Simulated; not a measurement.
# Zr3Mo (Mo on 25 % of the Zr sites, one arrangement): core-level shifts

Wanted: how composition and neighbours shift and broaden the core lines of Zr3Mo (Mo on 25 % of the Zr sites, one arrangement).

Calculated with an electronic-structure code; DFT, LDA, plane-wave PAW, default files, scalar-relativistic.

## (1) Starting point

The cell holds 16 atoms: 4 Mo and 12 Zr. Its edges and angles: a = 7.406 Å, b = 7.406 Å, c = 8.044 Å, α = 115.1°, β = 64.9°, γ = 85.5°. It derives from Zr and Mo. How the cell was made: random alloy; site: Zr; solute: Mo; fraction 0.25; sites picked by the rule 'random', which a small cell need not show; lattice typed at the start.

## (2) Relaxing the atoms

Atoms near a foreign or missing neighbour move off the ideal sites, so they are relaxed first.

Contents of input.yaml:

```yaml
crystal:
  lattice:
    - [-4.7102777773, 2.7194801427, 5.0262406829]
    - [-4.7102777773, 2.7194801427, -5.0262406829]
    - [-3.1401851848, -5.4389602853, 5.0262406829]
  atoms:
    - { symbol: Mo, position: [0.875, 0.625, 0.75] }
    - { symbol: Zr, position: [0.375, 0.125, 0.75] }
    - { symbol: Zr, position: [0.25, 0.75, 0.5] }
    - { symbol: Zr, position: [0.75, 0.25, 0.5] }
    - { symbol: Zr, position: [0.625, 0.875, 0.25] }
    - { symbol: Mo, position: [0.125, 0.375, 0.25] }
    - { symbol: Zr, position: [0.5, 0.5, 0.0] }
    - { symbol: Zr, position: [0.0, 0.0, 0.0] }
    - { symbol: Zr, position: [0.3333333333, 0.3333333333, 0.5] }
    - { symbol: Zr, position: [0.8333333333, 0.8333333333, 0.5] }
    - { symbol: Zr, position: [0.7083333333, 0.4583333333, 0.25] }
    - { symbol: Zr, position: [0.2083333333, 0.9583333333, 0.25] }
    - { symbol: Mo, position: [0.0833333333, 0.5833333333, 0.0] }
    - { symbol: Zr, position: [0.5833333333, 0.0833333333, 0.0] }
    - { symbol: Mo, position: [0.9583333333, 0.2083333333, 0.75] }
    - { symbol: Zr, position: [0.4583333333, 0.7083333333, 0.75] }
kpoints:
  mp_grid: { grid: [4, 4, 4] }
scf:
  occupations: { method: fermi_dirac, width: 0.08 }
  n_extra_bands: 16
hamiltonian:
  xc: lda
  pseudopotentials: { kind: paw }
output:
  forces: true
relax:
  f_tol: 0.04
  max_steps: 35
```

Run with:

```bash
dft run input.yaml --threads 4 --pin off --max-ram 14336MiB --backend cpu --events-out ev --progress --plain --runs-dir out
```

Numbers of over 12 decimals in the logs are rounded to 6 here.

What it wrote:

```text
scf.n_extra_bands = 16 over 100 filled bands (N_el = 200.0): the run solves 116 bands
Engine: dft, x86_64-unknown-linux-gnu
Pseudopotentials: kind: paw
Pseudopotential: Mo, paw, valence charge 14, recommended cutoff 420 eV (normal), Mo.paw
Pseudopotential: Zr, paw, valence charge 12, recommended cutoff 420 eV (normal), Zr.paw
Functional definition: SPW92
  exchange = slater_x
  correlation = pw_c
Crystal: 16 atoms, lattice volume = 343.380 Å³
Basis set: ecut = 420 eV, 6723 PW (Γ)
Bands: 116, of which v1, the nominal top of the filled ones, is band 100 counted from 1 (99 counted from 0)
Symmetry: 1 space group operations
Space group: P1 (ITA 1), of the structure as read, at distance tolerance 7.0e-5 Å
k-points: 36 of 64 (time reversal used)
Non-local potential: Mo, projectors of the file, l = 0: 3, l = 1: 2, l = 2: 2, l = 3: 1
Non-local potential: Zr, projectors of the file, l = 0: 3, l = 1: 2, l = 2: 2, l = 3: 2
PAW form: soft (Blöchl's): semilocal exchange-correlation on the pseudo side does not see the compensation charge
PAW frozen core: Mo, regenerated for the run's functional, and the local potential with it (the file was generated under x = pbe(κ = 0.804, μ = 0.219515), c = pbe(β = 0.066725))
PAW frozen core: Zr, regenerated for the run's functional, and the local potential with it (the file was generated under x = pbe(κ = 0.804, μ = 0.219515), c = pbe(β = 0.066725))
PAW one-centre angular grid: Mo, 590 points (default); XC on 64 Gauss nodes
PAW one-centre angular grid: Zr, 590 points (default); XC on 64 Gauss nodes
Initial density: superposition of atomic densities (neutral atoms: chi_scale 0, normalization atom), corrected by the library's trained network
Initial wavefunctions: pseudopotential atomic-orbital guess
Functional: x = slater, c = lda
SCF iter   1: F=—  HF=-68296.007873 eV  |F-HF|=—  |Δ(HF+E_count)|=         —  Δρ=7.07e-3  dr2=1.88e-1  ethr=1.77e-3  ⟨swp⟩=5.9  Hψ=13896  notcnv=0
preconditioner: auto → Kerker (q_TF=auto, 2.493 Å⁻¹)  [metal: Δε(μ)=0.000 eV  Ē_g=2.409 eV  σ=0.080 eV  W_gap=0.00  n_scr=86 (ndim 8)  ℏωp=17.0 eV  f_vac=0.000  D(μ)=25.41/eV (n_scr^D=292)]
SCF iter   2: F=—  HF=-68296.002098 eV  |F-HF|=—  |Δ(HF+E_count)|=   5.77e-3  Δρ=3.70e-3  dr2=4.00e-2  ethr=9.42e-5  ⟨swp⟩=1.1  Hψ=4868  notcnv=0
SCF iter   3: F=—  HF=-68295.998847 eV  |F-HF|=—  |Δ(HF+E_count)|=   3.25e-3  Δρ=6.83e-4  dr2=1.63e-3  ethr=2.00e-5  ⟨swp⟩=2.1  Hψ=5149  notcnv=0
SCF iter   4: F=—  HF=-68295.998487 eV  |F-HF|=—  |Δ(HF+E_count)|=   3.60e-4  Δρ=1.78e-4  dr2=1.47e-4  ethr=8.17e-7  ⟨swp⟩=2.1  Hψ=5465  notcnv=0
iter 5 did not close the SCF: its close was put off for the readings that it lacked (scf_convergence_deferred on its scf_iter line)
SCF iter   5: F=-68295.998464 eV  HF=-68295.998466 eV  |F-HF|=2.08e-6  |Δ(HF+E_count)|=   2.10e-5  Δρ=3.62e-5  dr2=4.99e-6  ethr=7.33e-8  ⟨swp⟩=2.1  Hψ=5550  notcnv=0
SCF iter   6: F=-68295.998466 eV  HF=-68295.998466 eV  |F-HF|=1.27e-7  |Δ(HF+E_count)|=   6.00e-7  Δρ=8.28e-6  dr2=2.92e-7  ethr=2.50e-9  ⟨swp⟩=2.1  Hψ=11978  notcnv=0
SCF 1 converged in 6 iterations: F = -68295.998466 eV  dr2 = 2.92e-7
  greatest PAW one-centre occupation: 0.999 electrons in one spin orbital (limit 2), on the Mo atom at site 14 (counted from 0), in its partial waves of l = 0
relax step   1: F+E_penalty+E_count = -68295.99846551 eV  Δ(F+E_penalty+E_count) = +0.000e0 eV  max|allowed force component| = 1.189e0 eV/Å  Δτ_max = 0.0000 Å  (6 SCF iters, dr2 threshold 4.00e-5 eV, accepted)
Initial density: handed on by an earlier stage of this run
Initial wavefunctions: those handed on with the density
SCF iter   1: F=—  HF=-68298.448746 eV  |F-HF|=—  |Δ(HF+E_count)|=         —  Δρ=3.05e-2  dr2=1.94e1  ethr=3.10e-3  ⟨swp⟩=4.4  Hψ=9272  notcnv=0
preconditioner: auto → Kerker (q_TF=auto, 2.493 Å⁻¹)  [metal: Δε(μ)=0.004 eV  Ē_g=2.508 eV  σ=0.080 eV  W_gap=0.01  n_scr=86 (ndim 8)  ℏωp=17.0 eV  f_vac=0.000  D(μ)=23.51/eV (n_scr^D=256)]
SCF iter   2: F=—  HF=-68297.246546 eV  |F-HF|=—  |Δ(HF+E_count)|=    1.20e0  Δρ=1.20e-2  dr2=3.34e0  ethr=3.10e-3  ⟨swp⟩=1.1  Hψ=4828  notcnv=0
SCF iter   3: F=—  HF=-68296.918675 eV  |F-HF|=—  |Δ(HF+E_count)|=   3.28e-1  Δρ=2.65e-3  dr2=7.93e-2  ethr=1.67e-3  ⟨swp⟩=2.0  Hψ=5079  notcnv=0
SCF iter   4: F=—  HF=-68296.905075 eV  |F-HF|=—  |Δ(HF+E_count)|=   1.36e-2  Δρ=5.02e-4  dr2=1.56e-3  ethr=3.97e-5  ⟨swp⟩=2.0  Hψ=5496  notcnv=0
SCF iter   5: F=—  HF=-68296.904844 eV  |F-HF|=—  |Δ(HF+E_count)|=   2.31e-4  Δρ=1.65e-4  dr2=1.48e-4  ethr=7.79e-7  ⟨swp⟩=2.1  Hψ=5162  notcnv=0
SCF iter   6: F=-68296.904806 eV  HF=-68296.904809 eV  |F-HF|=3.23e-6  |Δ(HF+E_count)|=   3.47e-5  Δρ=3.52e-5  dr2=6.44e-6  ethr=4.42e-8  ⟨swp⟩=2.1  Hψ=13234  notcnv=0
SCF 2 converged in 6 iterations: F = -68296.904806 eV  dr2 = 6.44e-6
relax step   2: F+E_penalty+E_count = -68296.90480598 eV  Δ(F+E_penalty+E_count) = -9.063e-1 eV  max|allowed force component| = 6.716e-1 eV/Å  Δτ_max = 0.1977 Å  (6 SCF iters, dr2 threshold 8.84e-5 eV, accepted)
iter 1 solved again at ethr=2.52e-3 eV; its pass at ethr=3.10e-3 eV (dr2=5.03e0 eV) is discarded
SCF iter   1: F=—  HF=-68297.739910 eV  |F-HF|=—  |Δ(HF+E_count)|=         —  Δρ=1.78e-2  dr2=5.03e0  ethr=2.52e-3  ⟨swp⟩=1.0  Hψ=13322  notcnv=0
preconditioner: auto → Kerker (q_TF=auto, 2.493 Å⁻¹)  [metal: Δε(μ)=0.002 eV  Ē_g=2.525 eV  σ=0.080 eV  W_gap=0.01  n_scr=86 (ndim 8)  ℏωp=17.0 eV  f_vac=0.000  D(μ)=21.91/eV (n_scr^D=218)]
SCF iter   2: F=—  HF=-68297.391862 eV  |F-HF|=—  |Δ(HF+E_count)|=   3.48e-1  Δρ=7.76e-3  dr2=9.38e-1  ethr=2.52e-3  ⟨swp⟩=1.0  Hψ=4176  notcnv=0
SCF iter   3: F=—  HF=-68297.286447 eV  |F-HF|=—  |Δ(HF+E_count)|=   1.05e-1  Δρ=1.49e-3  dr2=1.87e-2  ethr=4.69e-4  ⟨swp⟩=2.1  Hψ=5149  notcnv=0
SCF iter   4: F=—  HF=-68297.283710 eV  |F-HF|=—  |Δ(HF+E_count)|=   2.74e-3  Δρ=2.77e-4  dr2=3.87e-4  ethr=9.34e-6  ⟨swp⟩=2.0  Hψ=5523  notcnv=0
SCF iter   5: F=—  HF=-68297.283634 eV  |F-HF|=—  |Δ(HF+E_count)|=   7.61e-5  Δρ=7.91e-5  dr2=3.66e-5  ethr=1.94e-7  ⟨swp⟩=2.1  Hψ=5527  notcnv=0
SCF iter   6: F=-68297.283625 eV  HF=-68297.283626 eV  |F-HF|=5.90e-7  |Δ(HF+E_count)|=   7.78e-6  Δρ=1.53e-5  dr2=1.19e-6  ethr=1.41e-8  ⟨swp⟩=3.1  Hψ=11735  notcnv=0
SCF 3 converged in 6 iterations: F = -68297.283625 eV  dr2 = 1.19e-6
relax step   3: F+E_penalty+E_count = -68297.28362547 eV  Δ(F+E_penalty+E_count) = -3.788e-1 eV  max|allowed force component| = 4.008e-1 eV/Å  Δτ_max = 0.1934 Å  (6 SCF iters, dr2 threshold 2.82e-5 eV, accepted)
[... from here on, the SCF cycles and remarks between the steps are left out ...]
relax step   4: F+E_penalty+E_count = -68297.52857864 eV  Δ(F+E_penalty+E_count) = -2.450e-1 eV  max|allowed force component| = 4.252e-1 eV/Å  Δτ_max = 0.1950 Å  (6 SCF iters, dr2 threshold 5.12e-5 eV, accepted)
relax step   5: F+E_penalty+E_count = -68297.74790201 eV  Δ(F+E_penalty+E_count) = -2.193e-1 eV  max|allowed force component| = 3.447e-1 eV/Å  Δτ_max = 0.1930 Å  (6 SCF iters, dr2 threshold 6.44e-5 eV, accepted)
relax step   6: F+E_penalty+E_count = -68297.86454864 eV  Δ(F+E_penalty+E_count) = -1.166e-1 eV  max|allowed force component| = 4.550e-1 eV/Å  Δτ_max = 0.1953 Å  (6 SCF iters, dr2 threshold 7.81e-5 eV, accepted)
relax step   7: F+E_penalty+E_count = -68297.92173897 eV  Δ(F+E_penalty+E_count) = -5.719e-2 eV  max|allowed force component| = 1.857e-1 eV/Å  Δτ_max = 0.0938 Å  (6 SCF iters, dr2 threshold 1.00e-4 eV, accepted)
relax step   8: F+E_penalty+E_count = -68297.95666062 eV  Δ(F+E_penalty+E_count) = -3.492e-2 eV  max|allowed force component| = 4.448e-1 eV/Å  Δτ_max = 0.2000 Å  (6 SCF iters, dr2 threshold 5.74e-6 eV, accepted)
relax step   9: F+E_penalty+E_count = -68298.01750684 eV  Δ(F+E_penalty+E_count) = -6.085e-2 eV  max|allowed force component| = 1.490e-1 eV/Å  Δτ_max = 0.0557 Å  (6 SCF iters, dr2 threshold 3.29e-5 eV, accepted)
relax step  10: F+E_penalty+E_count = -68298.19500831 eV  Δ(F+E_penalty+E_count) = -1.775e-1 eV  max|allowed force component| = 2.594e-1 eV/Å  Δτ_max = 0.2000 Å  (6 SCF iters, dr2 threshold 2.49e-6 eV, accepted)
relax step  11: F+E_penalty+E_count = -68298.32796453 eV  Δ(F+E_penalty+E_count) = -1.330e-1 eV  max|allowed force component| = 4.206e-1 eV/Å  Δτ_max = 0.1959 Å  (6 SCF iters, dr2 threshold 7.55e-6 eV, accepted)
relax step  12: F+E_penalty+E_count = -68298.48694561 eV  Δ(F+E_penalty+E_count) = -1.590e-1 eV  max|allowed force component| = 2.953e-1 eV/Å  Δτ_max = 0.1928 Å  (6 SCF iters, dr2 threshold 1.00e-4 eV, accepted)
relax step  13: F+E_penalty+E_count = -68298.66072689 eV  Δ(F+E_penalty+E_count) = -1.738e-1 eV  max|allowed force component| = 2.096e-1 eV/Å  Δτ_max = 0.2000 Å  (6 SCF iters, dr2 threshold 4.30e-5 eV, accepted)
relax step  14: F+E_penalty+E_count = -68298.73121656 eV  Δ(F+E_penalty+E_count) = -7.049e-2 eV  max|allowed force component| = 4.737e-1 eV/Å  Δτ_max = 0.1955 Å  (6 SCF iters, dr2 threshold 2.17e-5 eV, accepted)
relax step  15: F+E_penalty+E_count = -68298.70156243 eV  Δ(F+E_penalty+E_count) = +2.965e-2 eV  max|allowed force component| = 5.181e-1 eV/Å  Δτ_max = 0.1528 Å  (6 SCF iters, dr2 threshold 1.00e-4 eV, rejected (line search))
relax step  16: F+E_penalty+E_count = -68298.78128992 eV  Δ(F+E_penalty+E_count) = -5.007e-2 eV  max|allowed force component| = 1.430e-1 eV/Å  Δτ_max = 0.0764 Å  (7 SCF iters, accepted)
relax step  17: F+E_penalty+E_count = -68298.80268791 eV  Δ(F+E_penalty+E_count) = -2.140e-2 eV  max|allowed force component| = 1.206e-1 eV/Å  Δτ_max = 0.1000 Å  (6 SCF iters, dr2 threshold 1.86e-6 eV, accepted)
relax step  18: F+E_penalty+E_count = -68298.81498297 eV  Δ(F+E_penalty+E_count) = -1.230e-2 eV  max|allowed force component| = 1.603e-1 eV/Å  Δτ_max = 0.1472 Å  (7 SCF iters, accepted)
relax step  19: F+E_penalty+E_count = -68298.82206292 eV  Δ(F+E_penalty+E_count) = -7.080e-3 eV  max|allowed force component| = 8.687e-2 eV/Å  Δτ_max = 0.0641 Å  (6 SCF iters, dr2 threshold 1.82e-5 eV, accepted)
relax step  20: F+E_penalty+E_count = -68298.82358709 eV  Δ(F+E_penalty+E_count) = -1.524e-3 eV  max|allowed force component| = 6.546e-2 eV/Å  Δτ_max = 0.0547 Å  (6 SCF iters, dr2 threshold 2.22e-6 eV, accepted)
SCF iter   1: F=—  HF=-68298.830709 eV  |F-HF|=—  |Δ(HF+E_count)|=         —  Δρ=1.68e-3  dr2=2.00e-2  ethr=9.28e-5  ⟨swp⟩=2.3  Hψ=6994  notcnv=0
preconditioner: auto → Kerker (q_TF=auto, 2.493 Å⁻¹)  [metal: Δε(μ)=0.001 eV  Ē_g=2.623 eV  σ=0.080 eV  W_gap=0.00  n_scr=86 (ndim 8)  ℏωp=17.0 eV  f_vac=0.000  D(μ)=21.22/eV (n_scr^D=218)]
SCF iter   2: F=—  HF=-68298.827945 eV  |F-HF|=—  |Δ(HF+E_count)|=   2.76e-3  Δρ=9.49e-4  dr2=5.52e-3  ethr=9.98e-6  ⟨swp⟩=1.0  Hψ=4824  notcnv=0
SCF iter   3: F=—  HF=-68298.826754 eV  |F-HF|=—  |Δ(HF+E_count)|=   1.19e-3  Δρ=1.24e-4  dr2=6.88e-5  ethr=2.76e-6  ⟨swp⟩=2.0  Hψ=7116  notcnv=0
SCF iter   4: F=—  HF=-68298.826503 eV  |F-HF|=—  |Δ(HF+E_count)|=   2.51e-4  Δρ=3.05e-5  dr2=6.84e-6  ethr=3.44e-8  ⟨swp⟩=2.0  Hψ=5472  notcnv=0
SCF iter   5: F=—  HF=-68298.826502 eV  |F-HF|=—  |Δ(HF+E_count)|=   1.27e-6  Δρ=8.26e-6  dr2=4.33e-7  ethr=3.42e-9  ⟨swp⟩=2.0  Hψ=5491  notcnv=0
SCF iter   6: F=-68298.826502 eV  HF=-68298.826502 eV  |F-HF|=2.01e-8  |Δ(HF+E_count)|=   6.51e-8  Δρ=2.33e-6  dr2=3.09e-8  ethr=5.00e-11  ⟨swp⟩=4.0  Hψ=12979  notcnv=0
SCF 21 converged in 6 iterations: F = -68298.826502 eV  dr2 = 3.09e-8
relax step  21: F+E_penalty+E_count = -68298.82650161 eV  Δ(F+E_penalty+E_count) = -2.915e-3 eV  max|allowed force component| = 2.406e-2 eV/Å  Δτ_max = 0.0257 Å  (6 SCF iters, accepted)
SCF converged after 6 iterations
Free energy (F): -68298.826502 eV
Harris-Foulkes:  -68298.826502 eV  (|F-HF|=2.01e-8)
Internal energy: -68298.378677 eV  (E = F + TS)
E sigma→0 (E₀):  -68298.602589 eV
Entropy (-TS):   -0.447825 eV (-27.989 meV/atom)
Fermi energy:    14.634743 eV
--- Per-component energies (eV) ---
  E_band       = -1564.865090
  E_kinetic    = 5764.033299
  E_local      = -12078.638894  (includes V_loc(G=0)·N_el)
  E_nonlocal   = 1616.678250
  E_hartree    = 3962.798576
  E_xc         = -2648.964013
  E_vxc        = -3193.700041  (∫ρ·V_xc dr)
  E_paw        = -46551.958320  (= ΣΔE_a)
  E_vpaw       = -1598.839987  (= ΣTr[D̂ρ^β])
  E_aug_tail   = 0.000400  (compensation charges beyond the density's cutoff)
  E_ewald      = -18368.664050
  E_core_change = 6.336076  (= ΣΔE_core)
  E_smearing   = -0.447825  (= −TS)
  E_closure    = -0.000000  (closes the sum)
  Σ components = -68298.826502   (vs F -68298.826502, Δ=0.00e0)
--- Forces (eV/Å), atoms counted from 1 ---
  atom   1  Mo     0.01670863     0.00318467    -0.01104952
  atom   2  Zr     0.00158998    -0.00865990    -0.01625270
  atom   3  Zr    -0.01354607    -0.00099832    -0.00640063
  atom   4  Zr     0.01194400     0.01510485     0.00503606
  atom   5  Zr     0.00470653    -0.00482382    -0.00769704
  atom   6  Mo     0.00860639    -0.00242251     0.00164568
  atom   7  Zr     0.00109207    -0.00904362     0.00300674
  atom   8  Zr    -0.01899425     0.00398633    -0.01048481
  atom   9  Zr    -0.00339593     0.00207879     0.01343419
  atom  10  Zr    -0.00387130     0.00579758     0.00446431
  atom  11  Zr     0.01326833    -0.00213425     0.01543007
  atom  12  Zr    -0.00285299    -0.00622871    -0.00704576
  atom  13  Mo    -0.02038936     0.00732879     0.00855415
  atom  14  Zr    -0.01377374    -0.00337027     0.00746759
  atom  15  Mo     0.02405760    -0.00491065     0.00097695
  atom  16  Zr    -0.00513605     0.00509318    -0.00111107
  max |Σ_I F_I| component: 2.58e-5 eV/Å
--- Relaxed structure (21 steps of the walk, 20 accepted, 0 SCFs on fresh bases) ---
  F+E_penalty+E_count = -68298.82650161 eV   max|allowed force component| = 2.406e-2 eV/Å
  atoms:
    - { symbol: Mo, position: [0.857809, 0.605031, 0.792840] }
    - { symbol: Zr, position: [0.285850, 0.175755, 0.824213] }
    - { symbol: Zr, position: [0.186559, 0.780377, 0.565936] }
    - { symbol: Zr, position: [0.712119, 0.246375, 0.564910] }
    - { symbol: Zr, position: [0.593851, 0.868962, 0.278336] }
    - { symbol: Mo, position: [0.048165, 0.399414, 0.369969] }
    - { symbol: Zr, position: [0.442232, 0.518392, 0.058666] }
    - { symbol: Zr, position: [-0.027971, -0.016394, 0.043730] }
    - { symbol: Zr, position: [0.360799, 0.338602, 0.461824] }
    - { symbol: Zr, position: [0.914162, 0.773459, 0.395096] }
    - { symbol: Zr, position: [0.784495, 0.433855, 0.163468] }
    - { symbol: Zr, position: [0.232317, 0.983944, 0.232581] }
    - { symbol: Mo, position: [0.133562, 0.584176, -0.082229] }
    - { symbol: Zr, position: [0.647712, 0.060251, -0.073052] }
    - { symbol: Mo, position: [0.983342, 0.217626, 0.701667] }
    - { symbol: Zr, position: [0.511663, 0.696841, 0.702044] }
```

It took 15 min on 4 threads of Intel Xeon at 2.50GHz (Skylake/Cascade Lake), shared host; peak memory 1.8 GiB; 56 min of CPU time.

The steps of the relaxation:

| step | energy less that of the first step (eV) | largest force component (eV/Å) |
| --- | --- | --- |
| 1 | 0.0000 | 1.1893 |
| 2 | -0.9063 | 0.6716 |
| 3 | -1.2852 | 0.4008 |
| 4 | -1.5301 | 0.4252 |
| 5 | -1.7494 | 0.3447 |
| 6 | -1.8661 | 0.4550 |
| 7 | -1.9233 | 0.1857 |
| 8 | -1.9582 | 0.4448 |
| 9 | -2.0190 | 0.1490 |
| 10 | -2.1965 | 0.2594 |
| 11 | -2.3295 | 0.4206 |
| 12 | -2.4885 | 0.2953 |
| 13 | -2.6623 | 0.2096 |
| 14 | -2.7328 | 0.4737 |
| 15 | -2.7031 | 0.5181 |
| 16 | -2.7828 | 0.1430 |
| 17 | -2.8042 | 0.1206 |
| 18 | -2.8165 | 0.1603 |
| 19 | -2.8236 | 0.0869 |
| 20 | -2.8251 | 0.0655 |
| 21 | -2.8280 | 0.0241 |

Relaxation step 15 was tried and not accepted.

The atoms that moved most (Å):

| atom | dx | dy | dz | length |
| --- | --- | --- | --- | --- |
| Mo6 | -0.130 | -0.795 | 0.094 | 0.811 |
| Zr10 | 0.231 | 0.628 | 0.180 | 0.692 |
| Zr11 | 0.028 | 0.611 | 0.071 | 0.616 |
| Mo13 | 0.018 | 0.586 | -0.165 | 0.609 |
| Zr2 | -0.052 | -0.508 | -0.330 | 0.608 |
| Zr14 | 0.035 | 0.510 | 0.072 | 0.516 |
| Zr4 | -0.008 | -0.466 | 0.154 | 0.491 |
| Zr3 | -0.051 | -0.449 | -0.140 | 0.473 |

This step gave:

```yaml
free_energy: -68298.8265 eV
energy_at_zero_smearing: -68298.6026 eV
smearing_term_ts: 0.4478 eV
fermi_energy: 14.63 eV
symmetry_operations: 1
```

The relaxation ends 177 meV an atom lower, with a largest force component of 0.024 eV/Å.

(Part 1 of 3 ends here.)

[Logs are printed without paths, hosts, clocks, repeated set-up lines and the standing remarks that a program may print on its own settings, such as how far it seeks lower states.]

[Hosts, paths, dates, database ids (printed as entryN), source tags and the programs' standing remarks are cut or masked in the printed files.]

[Maps of the electrostatic potential energy from the program leave out the sawtooth potential of an applied field or a dipole correction, so their vacuum need not be flat; work functions include it.]
